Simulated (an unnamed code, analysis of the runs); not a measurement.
# Scatterers in a linear Pt chain, part 2 of 5

Which defect blocks the current most, and in which spin?

unnamed code; DFT PBE, plane waves, PAW; relaxation of a chain's period (the session's first sound run).

So far. Step 2 (The relaxed wire): The cell's length comes to 2.352 Å with no moment. Step 3 (Bands of the perfect wire): At the computed energy nearest the Fermi level there are 4 channels a spin, and the thermal average gives 4.00 G₀.

## Step 4: Transmission, 13 atoms, defect one atom moved sideways, not relaxed

This step: DFT PBE, plane waves, PAW; transmission of a junction in a chain (unnamed code).

System of this step: linear Pt chain, one atom moved sideways, not relaxed. The cell holds 13 atoms: 13 Pt. Its edges and angles: a = 7.500 Å, b = 7.500 Å, c = 30.570 Å, α = 90.0°, β = 90.0°, γ = 90.0°. Regions: held atoms, 8 atoms (8 Pt); free atoms, 5 atoms (5 Pt). Vacuum lies along a and b. The structure's axis is c.

The cell is now read as a scatterer between two semi-infinite leads, named by two sites one period apart. The scattering states in its self-consistent potential are matched to the leads' states at each energy. One point across is taken, as for a wire in vacuum.

input.yaml

```yaml
crystal:
  lattice:
    - [7.5, 0.0, 0.0]
    - [0.0, 7.5, 0.0]
    - [0.0, 0.0, 30.569710387]
  atoms:
    - { symbol: Pt, position: [0.5, 0.5, 0.0] }
    - { symbol: Pt, position: [0.5, 0.5, 0.076923077] }
    - { symbol: Pt, position: [0.5, 0.5, 0.153846154] }
    - { symbol: Pt, position: [0.5, 0.5, 0.230769231] }
    - { symbol: Pt, position: [0.5, 0.5, 0.307692308] }
    - { symbol: Pt, position: [0.5, 0.5, 0.384615385] }
    - { symbol: Pt, position: [0.606666667, 0.5, 0.461538462] }
    - { symbol: Pt, position: [0.5, 0.5, 0.538461538] }
    - { symbol: Pt, position: [0.5, 0.5, 0.615384615] }
    - { symbol: Pt, position: [0.5, 0.5, 0.692307692] }
    - { symbol: Pt, position: [0.5, 0.5, 0.769230769] }
    - { symbol: Pt, position: [0.5, 0.5, 0.846153846] }
    - { symbol: Pt, position: [0.5, 0.5, 0.923076923] }
kpoints:
  mp_grid: { grid: [1, 1, 4] }
scf:
  occupations: { method: fermi_dirac, width: 0.05 }
hamiltonian:
  xc: pbe
output:
  transmission:
    e_range: [-2, 2]
    de: 0.035
    kmesh: [1, 1]
    reduced_basis: true
    leads: [[12, 0]]
  dos: { projected: true, e_range: [-4, 3] }
  write_potential: true
  write_density: true
  volumetric_format: npy
  elf: true
```

Command:

```sh
$ dft run input.yaml --threads 4 --pin off --max-ram 8192MiB --backend cpu --events-out ev --progress --plain --runs-dir out
```

Numbers of over 12 decimals in the logs are rounded to 6 here.

Log:

```text
[...]
Crystal: 13 atoms, lattice volume = 1719.546 Å³
Basis set: ecut = 420 eV, 33703 PW (Γ)
Bands: 141, of which v1, the nominal top of the filled ones, is band 117 counted from 1 (116 counted from 0)
Symmetry: 4 space group operations
[...]
k-points: 3 of 4
[...]
SCF iter   1: F=—  HF=-162765.545377 eV  |F-HF|=—  |Δ(HF+E_count)|=         —  Δρ=7.42e-3  dr2=5.20e0  ethr=1.77e-3  ⟨swp⟩=6.0  Hψ=1533  notcnv=0  defer=14
[...]
SCF iter  10: F=-162765.525593 eV  HF=-162765.525593 eV  |F-HF|=1.65e-8  |Δ(HF+E_count)|=   2.93e-8  Δρ=8.56e-7  dr2=2.12e-8  ethr=4.27e-11  ⟨swp⟩=3.0  Hψ=862  notcnv=0
SCF 1 converged in 10 iterations: F = -162765.525593 eV  dr2 = 2.12e-8
[...]
transmission: 38 of 228 steps passed
transmission: 76 of 228 steps passed
[...]
transmission: 228 of 228 steps passed
WARN: The output density's exchange-correlation potential varies sharply where the density is thin. Do not read a vacuum level from v_tot or v_xc, or from such a field of the output density. On a cell that repeats whose density bears no net charge and no dipole along the vacuum's axis use v_es (v_loc + v_h of the components); under efield.dipole_correction with no amplitude use v_es + v_field, which holds any externa [...]
SCF converged after 10 iterations
Free energy (F): -162765.525593 eV
[...]
Internal energy: -162765.356606 eV  (E = F + TS)
E sigma→0 (E₀):  -162765.441099 eV
Entropy (-TS):   -0.168986 eV (-12.999 meV/atom)
Fermi energy:    -2.801280 eV
[...]
--- Band table (eV) ---
  k-point 0: bands = [... 113 lower, -3.2120, -3.0381, -2.9773, -2.7988, -2.6796, -2.5932, -2.5839, -2.5263, ... 20 higher]
  k-point 1: bands = [... 113 lower, -3.1545, -3.1043, -2.9388, -2.8069, -2.7313, -2.7248, -2.6169, -2.5088, ... 20 higher]
  k-point 2: bands = [... 113 lower, -3.1532, -3.0327, -2.9858, -2.9034, -2.8688, -2.6314, -2.6088, -2.5169, ... 20 higher]
--- Transmission ---
  basis      : 497 plane waves across, 38 finite elements along
  points     : 1, standing for a mesh of 1 x 1
[...]
crystal 0  : Pt1, at the sites [12, 0], period 2.3515 Å, over 28.22 Å; its Hamiltonian steps by up to 10.6 meV
[...]
filled         : 4.0 meV over the level at which it is neutral
    channels       : 4.000000e0 a spin
[...]
junction   : crystal 0 to crystal 0, -0.48 to 27.74 Å
    transmission   : 2.947888e0 a spin
    error estimate : 5.852492e-4 a spin from the reduction of the transverse basis, at the most 5.729834e-3 at -1.545000 eV
    conductance    : 4.0354e14 S/m² at 300 K (4.0334e14 on every other energy)
    error estimate : 0.0 % from the energy spacing and 0.0 % from band edges of the leads and from resonances (wavevectors taken as independent; lower de), 0.0 % from the reduction of the transverse basis, 0.8 % from the steps of its leads' Hamiltonians or their offsets (lay more layers), 0.1 % from the distance to neutral
    resistance     : 6.6313e-4 Ω µm² beyond half of each lead's own
```

The job ended after 39 s (4 threads of Intel Xeon Platinum 8375C at 2.90GHz (Ice Lake), shared host; peak memory 2.8 GiB; 2.4 min of CPU time).

This step gave:

| Item | Value |
| --- | --- |
| energy at zero smearing | -162765.4411 eV |
| transmission at the energy nearest the Fermi level, one spin | 2.948 |
| step of the lead's Hamiltonian | 10.6 meV |
| conductance of the junction | 2.930 G₀ |

The transmission, one spin by energy, zero at the Fermi level:

```tsv
energy (eV)	transmission, one spin
-2.000	2.56
-1.790	2.69
-1.615	3.02
-1.405	3.33
-1.195	3.92
-0.985	4.91
-0.915	4.98
-0.810	4.93
-0.600	4.43
-0.390	2.78
-0.215	2.96
-0.005	2.95
0.205	2.46
0.415	1.67
0.590	1.54
0.800	1.28
1.010	0.943
1.185	0.922
1.395	0.905
1.605	0.890
1.815	0.877
```

Table of open channels of the lead, one spin by energy, zero at the Fermi level:

```tsv
energy (eV)	open channels of the lead, one spin
-2.000	3
-1.895	3
-1.790	4
-1.685	4
-1.615	4
-1.510	6
-1.405	6
-1.300	6
-1.195	6
-1.090	6
-0.985	6
-0.915	6
-0.810	6
-0.705	6
-0.600	6
-0.495	6
-0.390	4
-0.285	4
-0.215	4
-0.110	4
-0.005	4
0.100	4
0.205	4
0.310	4
0.415	3
0.485	3
0.590	3
0.695	3
0.800	3
0.905	1
1.010	1
1.115	1
1.185	1
1.290	1
1.395	1
1.500	1
1.605	1
1.710	1
1.815	1
1.885	1
```

Projected DOS an atom over height of the atomic layer and energy from the Fermi level. Layers: Pt Pt Pt Pt Pt Pt Pt Pt Pt Pt Pt Pt Pt (hydrogen named only where alone); broadened by a Gaussian of 0.15 eV, since few k-points sample the long cell.

Ten even steps from '0' (0.07 states/eV) to '9' (5.57 states/eV), each cell a mean:
```
0000000000000
0000000000000
2111100011112
1122111112211
2222222222222
3222333332223
2222244422222
4553466643554
7786687866877
6667589857666
6666678766666
8877965697788
7779843489777
3333222223333
1111113111111
1101012101011
1101022201011
1111122211111
1110111110111
1210221220121
2102210122012
2224310134222
```
Columns: height of the atomic layer (Å) from 1.2e-9 to 28.2; rows upwards: energy from the Fermi level (eV) from -3.98 to 1.47.

ELF in the ca plane at fractional y = 0.500, with atoms of Pt within 0.2 Å of it. It is the smooth field of the valence electrons, not physical close to the nuclei.

Ten even steps from '0' (0.00) to '9' (0.69), each cell a mean:
```
00000000000000000000000000000000000000000000
11000000000000000000000000000000000000000000
21100000000000000000000000000000000000000000
32111111000111000111000111100011100011110001
43212222111222111222111222211122211122221112
64223433222343322333322333322334322233332233
96344544433454433454433445433345433345443344
97445665444675444576444467544467544457644446
96447997446898545898644699744589854479964468
75459998547999646999745899954799964599985479
54348997447998545899744799854699964589974479
44336885445786444687544588644478744468854457
22234554334554344455444455444445544345543345
11123443223443333444333344333344433334433334
00122332112332222233222233221223321223321123
00011211001121111111111111111112110111110011
00000100000010000000000000000000000000000000
00000000000000000000000000000000000000000000
00000000000000000000000000000000000000000000
00000000000000000000000000000000000000000000
```
Columns run along c (16.0 Å, from fractional 0.48 to 1.00 of the cell), rows up along a (7.5 Å). Atoms in or near the plane, at fractional coordinates: Pt at (0.54, 0.50), Pt at (0.62, 0.50), Pt at (0.69, 0.50), Pt at (0.77, 0.50), Pt at (0.85, 0.50), Pt at (0.92, 0.50).

Valence density in the ca plane at fractional y = 0.500, with atoms of Pt within 0.2 Å of it. It is the smooth field of the valence electrons, not physical close to the nuclei.

Ten steps, logarithmic in the rise over the least value, from '0' (0 e/Å³) to '9' (11 e/Å³), each cell a mean:
```
00000000000000000000000000000000000000000000
00000000000000000000000000000000000000000000
00000000000000000000000000000000000000000000
10000000000000000000000000000000000000000000
21100000000000000000000000000000000000000000
63211110000111000111000011000011100011100001
86322332112232111232211223211223211123221122
97434664324565323565423466432356532346643245
86457887446897545798644788744689854578864468
64358998557999646999755899864799974689985579
32358997547998646899745799854689864589975479
11236775335776434677533577643477643467753357
00123443222443222344222344322234322234432234
00001111111111111111111111111111111111111111
00000000000000000000000000000000000000000000
00000000000000000000000000000000000000000000
00000000000000000000000000000000000000000000
00000000000000000000000000000000000000000000
00000000000000000000000000000000000000000000
00000000000000000000000000000000000000000000
```
Columns run along c (16.0 Å, from fractional 0.48 to 1.00 of the cell), rows up along a (7.5 Å). Atoms in or near the plane, at fractional coordinates: Pt at (0.54, 0.50), Pt at (0.62, 0.50), Pt at (0.69, 0.50), Pt at (0.77, 0.50), Pt at (0.85, 0.50), Pt at (0.92, 0.50).

Electrostatic potential energy in the ca plane at fractional y = 0.500, with atoms of Pt within 0.2 Å of it. With pseudopotentials it is smooth inside the atoms' cores, unlike the true potential.

Ten even steps from '0' (-77 eV) to '9' (3 eV), each cell a mean:
```
99999999999999999999999999999999999999999999
99999999999999999999999999999999999999999999
99999999999999999999999999999999999999999999
99999999999999999999999999999999999999999999
99999999999999999999999999999999999999999999
68999999999999999999999999999999999999999999
15899999999999999999999999999999999999999999
04887667998657898756899766789865689876679986
15873114785102686201587411378520268731147851
57861002673000575000276200167300047510026720
89962002773001585100377200267400047610027730
99985336886435787534688633588743478853368864
99998888999888999888999888899988899988889998
99999999999999999999999999999999999999999999
99999999999999999999999999999999999999999999
99999999999999999999999999999999999999999999
99999999999999999999999999999999999999999999
99999999999999999999999999999999999999999999
99999999999999999999999999999999999999999999
99999999999999999999999999999999999999999999
```
Columns run along c (16.0 Å, from fractional 0.48 to 1.00 of the cell; values clipped at the 3rd and 97th percentile), rows up along a (7.5 Å). Atoms in or near the plane, at fractional coordinates: Pt at (0.54, 0.50), Pt at (0.62, 0.50), Pt at (0.69, 0.50), Pt at (0.77, 0.50), Pt at (0.85, 0.50), Pt at (0.92, 0.50).

By hand: the program gives 4.0354 × 10^14 S/m² over the cell's cross-section of 56.25 Å² = 5.625 × 10^-19 m², so one cell conducts 2.270 × 10^-4 S. Divided by G0 = 2e²/h = 7.748 × 10^-5 S this is 2.93 G0, a resistance of 4.41 kΩ.

The conductance is 2.93 G₀, with 4 channels a spin open in the lead. The lead's Hamiltonian steps by 10.6 meV, which the program lets pass, though it counts in the error estimate.

## Step 5: Landauer integrals, 13 atoms

This step: Landauer integrals over the computed T(E), interpolated linearly between its energies (analysis of the runs above).

Conductance and thermopower are moments of T(E) over the thermal window; sliding the window along E stands for a gate that leaves T(E) rigid.

This step gave:

```yaml
conductance_at_300_k_interpolated_from_t_e: 2.928 G₀
thermopower_at_300_k: 2.841 μV/K
lorenz_number_over_l0: 0.9855
```

T(E) held rigid; rough near sharp steps of T(E). The conductance at 300 K by shift of the leads' level:

```tsv
shift of the leads' level (eV)	conductance at 300 K (G₀)
-1.65	3.00
-1.55	3.13
-1.45	3.25
-1.40	3.35
-1.30	3.59
-1.20	4.02
-1.10	4.50
-1.05	4.69
-0.95	4.93
-0.85	4.95
-0.75	4.90
-0.65	4.69
-0.60	4.38
-0.50	3.44
-0.40	2.82
-0.30	2.89
-0.20	2.96
-0.15	2.98
-0.05	2.97
0.05	2.86
0.15	2.62
0.20	2.46
0.30	2.03
0.40	1.70
0.50	1.61
0.60	1.53
0.65	1.48
0.75	1.36
0.85	1.15
0.95	0.971
1.05	0.938
1.10	0.931
1.20	0.921
1.30	0.912
1.40	0.904
1.45	0.901
1.55	0.894
1.65	0.888
```

T(E) held rigid; rough near sharp steps of T(E). Table of thermopower at 300 K by shift of the leads' level:

```tsv
shift of the leads' level (eV)	thermopower at 300 K (μV/K)
-1.65	-3.21
-1.55	-2.48
-1.45	-3.88
-1.40	-4.68
-1.30	-7.32
-1.20	-7.89
-1.10	-6.98
-1.05	-5.40
-0.95	-1.74
-0.85	0.487
-0.75	1.13
-0.65	7.38
-0.60	12.4
-0.50	21.3
-0.40	3.08
-0.30	-2.28
-0.20	-1.32
-0.15	-0.580
-0.05	1.46
0.05	4.45
0.15	8.24
0.20	10.5
0.30	16.7
0.40	6.74
0.50	3.63
0.60	4.31
0.65	5.06
0.75	8.47
0.85	15.1
0.95	6.16
1.05	1.40
1.10	1.01
1.20	0.748
1.30	0.642
1.40	0.585
1.45	0.567
1.55	0.543
1.65	0.531
```

The two levels move by half the bias each and T(E) is held rigid. Current from the zero-bias T(E) against bias:

```tsv
bias (V)	current from the zero-bias T(E) (μA)
0.000	0
0.100	22.7
0.200	45.1
0.300	67.1
0.400	88.5
0.500	109
0.600	129
0.700	147
0.800	165
0.900	182
1.000	201
1.100	222
1.200	244
1.300	267
1.400	291
1.500	316
1.600	340
1.700	364
1.800	387
1.900	410
2.000	433
```

By hand, Mott's formula: S = −(π²k²T/3e) d ln T/dE, and π²k²T/3e = 7.33 μV/K × eV at 300 K. The computed T is 2.99 at -0.075 eV and 2.84 at +0.065 eV, so d ln T/dE ≈ -0.363 per eV and S ≈ 2.66 μV/K, against 2.84 from the integrals.

The thermopower is 2.84 μV/K. The Lorenz ratio is 0.99, where the Wiedemann-Franz law gives 1. Moving the level by up to 0.1 eV either way gives 0.33 to 6.3 μV/K.

## Step 6: Relaxation of the scattering region, 13 atoms, defect one Pt replaced by Cs

This step: DFT PBE, plane waves, PAW; relaxation of a junction in a chain, ends held (unnamed code).

System of this step: linear Pt chain, one Pt replaced by Cs. The cell holds 13 atoms: 12 Pt and 1 Cs. Cell: a = 7.500 Å, b = 7.500 Å, c = 32.514 Å, α = 90.0°, β = 90.0°, γ = 90.0°. Regions: held atoms, 7 atoms (7 Pt); free atoms, 6 atoms (5 Pt and 1 Cs). Vacuum lies along a and b. The structure's axis is c.

6 atoms at the defect are free to relax, while 7 stay where the perfect chain has them, so that the ends still repeat as a lead.

input.yaml

```yaml
crystal:
  lattice:
    - [7.5, 0.0, 0.0]
    - [0.0, 7.5, 0.0]
    - [0.0, 0.0, 32.513710387]
  atoms:
    - { symbol: Pt, position: [0.5, 0.5, 0.0] }
    - { symbol: Pt, position: [0.5, 0.5, 0.072323834] }
    - { symbol: Pt, position: [0.5, 0.5, 0.144647667] }
    - { symbol: Pt, position: [0.5, 0.5, 0.216971501] }
    - { symbol: Pt, position: [0.5, 0.5, 0.289295335] }
    - { symbol: Pt, position: [0.5, 0.5, 0.361619169] }
    - { symbol: Cs, position: [0.5, 0.5, 0.463838083] }
    - { symbol: Pt, position: [0.5, 0.5, 0.566056998] }
    - { symbol: Pt, position: [0.5, 0.5, 0.638380831] }
    - { symbol: Pt, position: [0.5, 0.5, 0.710704665] }
    - { symbol: Pt, position: [0.5, 0.5, 0.783028499] }
    - { symbol: Pt, position: [0.5, 0.5, 0.855352333] }
    - { symbol: Pt, position: [0.5, 0.5, 0.927676166] }
kpoints:
  mp_grid: { grid: [1, 1, 2] }
scf:
  occupations: { method: fermi_dirac, width: 0.05 }
hamiltonian:
  xc: pbe
relax:
  constraints: [{ sites: [0, 1, 2, 3, 10, 11, 12] }]
  f_tol: 0.03
  max_steps: 40
```

Log:

```text
Warning: crystal.symmetry: narrowed to the stabiliser of the relax constraints — unitary ops 16 → 8; lowered at sites 3, 9 (the operations that carried what is held of a site onto what its image site leaves free; the constrained walk keeps no symmetry that its constraints do not admit)
[...]
Crystal: 13 atoms, lattice volume = 1828.896 Å³
Basis set: ecut = 420 eV, 35749 PW (Γ), exchange–correlation on 108×108×450 points (8 copies of the dense FFT grid, shifted against one another)
Bands: 135, of which v1, the nominal top of the filled ones, is band 113 counted from 1 (112 counted from 0)
Symmetry: 8 space group operations
k-points: 2
[...]
SCF iter   1: F=—  HF=-155916.261530 eV  |F-HF|=—  |Δ(HF+E_count)|=         —  Δρ=1.18e-2  dr2=2.51e1  ethr=1.77e-3  ⟨swp⟩=7.0  Hψ=1068  notcnv=0  defer=7
[...]
SCF iter  11: F=-155916.019494 eV  HF=-155916.019504 eV  |F-HF|=1.03e-5  |Δ(HF+E_count)|=   9.29e-6  Δρ=1.42e-5  dr2=1.31e-5  ethr=1.00e-8  ⟨swp⟩=4.0  Hψ=827  notcnv=0
SCF 1 converged in 11 iterations: F = -155916.019494 eV  dr2 = 1.31e-5
[...]
relax step   1: F+E_penalty+E_count = -155916.01949351 eV  Δ(F+E_penalty+E_count) = +0.000e0 eV  max|allowed force component| = 6.185e-1 eV/Å  Δτ_max = 0.0000 Å  (11 SCF iters, dr2 threshold 2.25e-5 eV, accepted)
[...]
SCF iter   9: F=-155916.030438 eV  HF=-155916.030445 eV  |F-HF|=7.45e-6  |Δ(HF+E_count)|=   1.74e-6  Δρ=1.08e-5  dr2=8.55e-6  ethr=1.06e-8  ⟨swp⟩=4.0  Hψ=822  notcnv=0
SCF 2 converged in 9 iterations: F = -155916.030438 eV  dr2 = 8.55e-6
relax step   2: F+E_penalty+E_count = -155916.03043775 eV  Δ(F+E_penalty+E_count) = -1.094e-2 eV  max|allowed force component| = 2.628e-1 eV/Å  Δτ_max = 0.0283 Å  (9 SCF iters, dr2 threshold 2.39e-5 eV, accepted)
SCF iter   1: F=—  HF=-155916.035405 eV  |F-HF|=—  |Δ(HF+E_count)|=         —  Δρ=5.61e-4  dr2=8.78e-3  ethr=1.15e-4  ⟨swp⟩=2.0  Hψ=341  notcnv=0  defer=16
[...]
SCF iter   9: F=-155916.032671 eV  HF=-155916.032672 eV  |F-HF|=6.91e-7  |Δ(HF+E_count)|=   2.65e-7  Δρ=3.23e-6  dr2=8.23e-7  ethr=1.92e-9  ⟨swp⟩=3.5  Hψ=693  notcnv=0
SCF 3 converged in 9 iterations: F = -155916.032671 eV  dr2 = 8.23e-7
relax step   3: F+E_penalty+E_count = -155916.03267145 eV  Δ(F+E_penalty+E_count) = -2.234e-3 eV  max|allowed force component| = 9.264e-3 eV/Å  Δτ_max = 0.0102 Å  (9 SCF iters, dr2 threshold 4.32e-6 eV, accepted)
[...]
SCF iter   4: F=-155916.032672 eV  HF=-155916.032672 eV  |F-HF|=4.94e-8  |Δ(HF+E_count)|=   1.59e-8  Δρ=9.09e-7  dr2=5.48e-8  ethr=4.44e-11  ⟨swp⟩=3.0  Hψ=693  notcnv=0
SCF 4 converged in 4 iterations: F = -155916.032672 eV  dr2 = 5.48e-8
relax step   4: F+E_penalty+E_count = -155916.03267214 eV  Δ(F+E_penalty+E_count) = -6.929e-7 eV  max|allowed force component| = 9.084e-3 eV/Å  Δτ_max = 0.0000 Å  (4 SCF iters, accepted)
SCF converged after 4 iterations
Free energy (F): -155916.032672 eV
[...]
Internal energy: -155915.801031 eV  (E = F + TS)
E sigma→0 (E₀):  -155915.916851 eV
Entropy (-TS):   -0.231641 eV (-17.819 meV/atom)
Fermi energy:    -2.472657 eV
[...]
--- Forces (eV/Å), atoms counted from 1 ---
  atom   1  Pt    -0.00000000     0.00000000    -0.05218918
  atom   2  Pt    -0.00000000     0.00000000     0.19215110
  atom   3  Pt     0.00000000     0.00000000     0.22869969
  atom   4  Pt     0.00000000     0.00000000    -0.05951136
  atom   5  Pt    -0.00000000     0.00000000     0.00385164
  atom   6  Pt     0.00000000     0.00000000     0.00867435
  atom   7  Cs     0.00000000     0.00000000     0.00028154
  atom   8  Pt     0.00000000     0.00000000    -0.00908357
  atom   9  Pt    -0.00000000     0.00000000    -0.00391909
  atom  10  Pt     0.00000000     0.00000000     0.00276923
  atom  11  Pt     0.00000000     0.00000000    -0.17331389
  atom  12  Pt    -0.00000000     0.00000000    -0.19498606
  atom  13  Pt     0.00000000     0.00000000     0.05657917
  max |Σ_I F_I| component: 3.57e-6 eV/Å
--- Relaxed structure (4 steps of the walk, 4 accepted, 0 SCFs on fresh bases) ---
  F+E_penalty+E_count = -155916.03267214 eV   max|allowed force component| = 9.084e-3 eV/Å
  atoms:
    - { symbol: Pt, position: [0.5, 0.5, 1.5384614308995464e-10] }
    - { symbol: Pt, position: [0.5, 0.5, 0.072324] }
    - { symbol: Pt, position: [0.5, 0.5, 0.144648] }
    - { symbol: Pt, position: [0.5, 0.5, 0.216972] }
    - { symbol: Pt, position: [0.5, 0.5, 0.288858] }
    - { symbol: Pt, position: [0.5, 0.5, 0.361958] }
    - { symbol: Cs, position: [0.5, 0.5, 0.463897] }
    - { symbol: Pt, position: [0.5, 0.5, 0.565834] }
    - { symbol: Pt, position: [0.5, 0.5, 0.638937] }
    - { symbol: Pt, position: [0.5, 0.5, 0.710823] }
    - { symbol: Pt, position: [0.5, 0.5, 0.783028] }
    - { symbol: Pt, position: [0.5, 0.5, 0.855352] }
    - { symbol: Pt, position: [0.5, 0.5, 0.927676] }
```

It took 18 s on 4 threads; peak memory 2.6 GiB; 69 s of CPU time.

Relaxation path:

```tsv
step	energy less that of the first step (eV)	largest force component (eV/Å)
1	0.0000	0.6185
2	-0.0109	0.2628
3	-0.0132	0.0093
4	-0.0132	0.0091
```

The atoms that moved most (Å):

```tsv
atom	dx	dy	dz	length
Pt9	0.000	0.000	0.018	0.018
Pt5	0.000	0.000	-0.014	0.014
Pt6	0.000	0.000	0.011	0.011
Pt8	0.000	0.000	-0.007	0.007
```

This step gave:

```yaml
energy_at_zero_smearing: -155915.9169 eV
```

The largest force component on a free atom ends at 0.009 eV/Å, under the limit of 0.03. Cs ends nearest to Pt at 3.31 Å and Pt at 3.31 Å.

(Part 2 of 5 ends here.)

[Logs are printed without paths, hosts, clocks, repeated set-up lines and the standing remarks that a program may print on its own settings, such as how far it seeks lower states.]

[Hosts, paths, dates, database ids (printed as entryN), source tags and the programs' standing remarks are cut or masked in the printed files.]
